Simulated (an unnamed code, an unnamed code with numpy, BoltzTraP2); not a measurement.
# NaCuCl2 (invented, alpha-NaFeO2 type): deformation potentials from strained cells, part 2 of 2

What does a small strain do to the gap and valleys of NaCuCl2 (invented, alpha-NaFeO2 type)? The cell was relaxed beforehand at this level; its volume lies 7.1 % under that of the starting entry.

unnamed code; DFT PBEsol, scalar-relativistic, plane waves, PAW.

So far. Step 5 (Strained cell: uniform, -0.5 %): The pressure is 0.70 GPa.

**8. Strained cell: along z, +0.5 %**

A stretch along z gives the potentials and stresses for that axis.

The cell differs from the one that the last finished run ended in (a 6.414 → 6.445 Å, b 6.414 → 6.445 Å, c 6.417 → 6.445 Å).

input.yaml reads:

```yaml
crystal:
  lattice:
    - [1.875000926, 1.0825324505, 6.0709532834]
    - [-1.875000926, 1.0825324505, 6.0709532834]
    - [0.0, -2.1650644175, 6.0709533705]
  atoms:
    - { symbol: Na, position: [1.0, 0.0, 0.0] }
    - { symbol: Cu, position: [0.5, 0.5, 0.5] }
    - { symbol: Cl, position: [0.2391567702, 0.2391567702, 0.2391567702] }
    - { symbol: Cl, position: [0.7608432298, 0.7608432298, 0.7608432298] }
kpoints:
  mp_grid: { grid: [9, 9, 9] }
hamiltonian:
  xc: pbesol
scf:
  occupations: { method: gaussian, width: 0.01 }
  n_extra_bands: 8
output:
  forces: true
  stress: true
  eigenvalues: true
  eigenstates: { kpoints: [[0.0, 0.0, 0.0], [0.5, 0.5, 0.5]] }
  write_potential: true
  volumetric_format: npy
relax:
  adjacent_minimum: "off"
  f_tol: 0.002
  max_steps: 30
```

Started as:

```
> dft run input.yaml --threads 2 --pin off --max-ram 5120MiB --backend cpu --events-out ev --progress --plain --runs-dir out
```

Numbers of over 12 decimals in the logs are rounded to 6 here.

What it wrote:

```text
[...]
Crystal: 4 atoms, lattice volume = 73.935 Å³
Basis set: ecut = 420 eV, 1443 PW (Γ), FFT grids on a1−a2, a2, −a2+a3, exchange–correlation on 54×90×54 points (8 copies of the dense FFT grid, shifted against one another)
Bands: 29, of which v1, the nominal top of the filled ones, is band 21 counted from 1 (20 counted from 0)
Symmetry: 12 space group operations
[...]
--- Relaxed structure (2 steps of the walk, 2 accepted, 0 SCFs on fresh bases) ---
  F+E_penalty+E_count = -10190.17541103 eV   max|allowed force component| = 1.667e-3 eV/Å
  atoms:
    - { symbol: Na, position: [1.0, 5.551115123125783e-17, 0.0] }
    - { symbol: Cu, position: [0.500000, 0.500000, 0.500000] }
    - { symbol: Cl, position: [0.239089, 0.239089, 0.239089] }
    - { symbol: Cl, position: [0.760911, 0.760911, 0.760911] }
[key lines of the parts left out:]
SCF converged after 5 iterations
Free energy (F): -10190.175411 eV
Fermi energy:    7.530103 eV
P = ⅓ Tr σ = -0.2081 GPa (-2.081 kbar)
```

Elapsed: 3.1 s, on 2 threads of AMD EPYC 9R45, shared host; peak memory 0.49 GiB.

From the run's Fermi level; bands 1 to 21 are filled. Levels at the listed points:

```csv
k1,k2,k3,band 19 (eV),band 20 (eV),band 21 (eV),band 22 (eV),band 23 (eV),band 24 (eV)
0,0,0,-1.552,-0.7754,-0.7754,0.7342,2.928,6.106
0.5,0.5,0.5,-1.572,-0.733,-0.733,2.239,2.772,5.048
```

**9. Strained cell: along z, -0.5 %**

The opposite sign, so that central differences cancel the even orders.

The cell differs from the one that the last finished run ended in (a 6.445 → 6.389 Å, b 6.445 → 6.389 Å, c 6.445 → 6.389 Å, α 33.8 → 34.1°, β 33.8 → 34.1°, γ 33.8 → 34.1°).

input.yaml, as its differences from that of step 8:

```diff
@@ -2,5 +2,5 @@
   lattice:
-    - [1.875000926, 1.0825324505, 6.0709532834]
-    - [-1.875000926, 1.0825324505, 6.0709532834]
-    - [0.0, -2.1650644175, 6.0709533705]
+    - [1.875000926, 1.0825324505, 6.0105457881]
+    - [-1.875000926, 1.0825324505, 6.0105457881]
+    - [0.0, -2.1650644175, 6.0105458743]
   atoms:
```

What it wrote:

```text
[...]
Crystal: 4 atoms, lattice volume = 73.199 Å³
Basis set: ecut = 420 eV, 1443 PW (Γ), FFT grids on a1−a2, a2, −a2+a3, exchange–correlation on 54×90×54 points (8 copies of the dense FFT grid, shifted against one another)
Bands: 29, of which v1, the nominal top of the filled ones, is band 21 counted from 1 (20 counted from 0)
Symmetry: 12 space group operations
[...]
--- Relaxed structure (3 steps of the walk, 3 accepted, 0 SCFs on fresh bases) ---
  F+E_penalty+E_count = -10190.17538898 eV   max|allowed force component| = 7.053e-6 eV/Å
  atoms:
    - { symbol: Na, position: [1.0, -1.6653345369377348e-16, 0.0] }
    - { symbol: Cu, position: [0.5, 0.5, 0.5] }
    - { symbol: Cl, position: [0.239252, 0.239252, 0.239252] }
    - { symbol: Cl, position: [0.760748, 0.760748, 0.760748] }
[key lines of the parts left out:]
SCF converged after 4 iterations
Free energy (F): -10190.175389 eV
Fermi energy:    7.657179 eV
P = ⅓ Tr σ = 0.2189 GPa (2.189 kbar)
```

Elapsed: 4.2 s, on 2 threads; peak memory 0.52 GiB; 8 s of CPU time.

From the run's Fermi level; bands 1 to 21 are filled. Levels at the listed points:

```csv
k1,k2,k3,band 19 (eV),band 20 (eV),band 21 (eV),band 22 (eV),band 23 (eV),band 24 (eV)
0,0,0,-1.587,-0.7998,-0.7998,0.7557,2.882,6.041
0.5,0.5,0.5,-1.611,-0.7545,-0.7545,2.255,2.782,5.125
```

**10. Deformation potentials**

Levels of different cells share no zero. Differences between bands need none; single edges are taken against a deep semicore band.

This step: DFT PBEsol, scalar-relativistic, plane waves, PAW (unnamed code with numpy post-processing).

This step gave:

- modulus for uniform scaling (Voigt): 44.5 GPa
- conduction volume potential: -5.424 eV, from the deepest semicore band
- valence volume potential: -1.344 eV, from the deepest semicore band
- longitudinal constants: 43.7, 43.7, 62.9 GPa, along x, y and z of the run's Cartesian frame, ions relaxed
- effective acoustic potentials: 5.63, 2.5 eV, electrons and holes, as the scattering model takes them: the volume part, with a shear part where a uniaxial potential or b and d were obtained; below cubic symmetry the r.m.s. over the strain directions that were run, each counted once
- bulk modulus: 44.3 GPa
- volume deformation potential of the gap: -4.08 eV, dE_gap/dlnV
- pressure coefficient of the gap: 92.5 meV/GPa

Central differences at +-0.005; hydro per unit volume strain; mean over a degenerate set; potential at the nuclei: smooth potential under a Gaussian of 0.2 Å, mean over atoms; neither reference gives absolute potentials. Deformation, by row:

```csv
strain,band,point,kx (Å⁻¹),ky (Å⁻¹),kz (Å⁻¹),"dE/d(strain), from the electrostatic potential at the nuclei (eV)",the same from the deepest semicore band (eV),lowest branch less the mean (eV),highest branch less the mean (eV)
hydro,conduction,Γ,0,0,0,-,-5.424,-,-
hydro,valence,T,0,0,-0.52,-,-1.344,0,0
xx,conduction,Γ,0,0,0,-,-5.033,-,-
xx,valence,T,0,0,-0.52,-,-1.096,-2.79,2.79
zz,conduction,Γ,0,0,0,-,-6.167,-,-
zz,valence,T,0,0,-0.52,-,-1.864,0,0
```

One per cent more volume, by uniform scaling, moves the gap of 1.49 eV by -41 meV.

**11. Results**

```yaml
modulus_for_uniform_scaling_voigt: 44.5 GPa
conduction_volume_potential: -5.424 eV, from the deepest semicore band
valence_volume_potential: -1.344 eV, from the deepest semicore band
longitudinal_constants: 43.7, 43.7, 62.9 GPa, along x, y and z of the run's Cartesian frame, ions relaxed
effective_acoustic_potentials: 5.63, 2.5 eV, electrons and holes, as the scattering model takes them: the volume part, with a shear part where a uniaxial potential or b and d were obtained; below cubic symmetry the r.m.s. over the strain directions that were run, each counted once
bulk_modulus: 44.3 GPa
volume_deformation_potential_of_the_gap: -4.08 eV, dE_gap/dlnV
pressure_coefficient_of_the_gap: 92.5 meV/GPa
```

The gap changes by -4.08 eV per unit of uniform volume strain, and by 92 meV per GPa of hydrostatic pressure. Uniform shrinking of the cell opens the gap. Differences between bands need no reference. Shifts of a single edge depend on the reference, and the one used here is not absolute. The structure was built on a prototype and is not known to exist; its stability against other structures was not tested. An elastic constant combination is negative: this structure is mechanically unstable.

[Launcher and loader lines and one remark on files are left out of these logs.]

[Logs are printed without paths, hosts, clocks, repeated set-up lines and the standing remarks that a program may print on its own settings, such as how far it seeks lower states.]

[Hosts, paths, dates, database ids (printed as entryN), source tags and the programs' standing remarks are cut or masked in the printed files.]
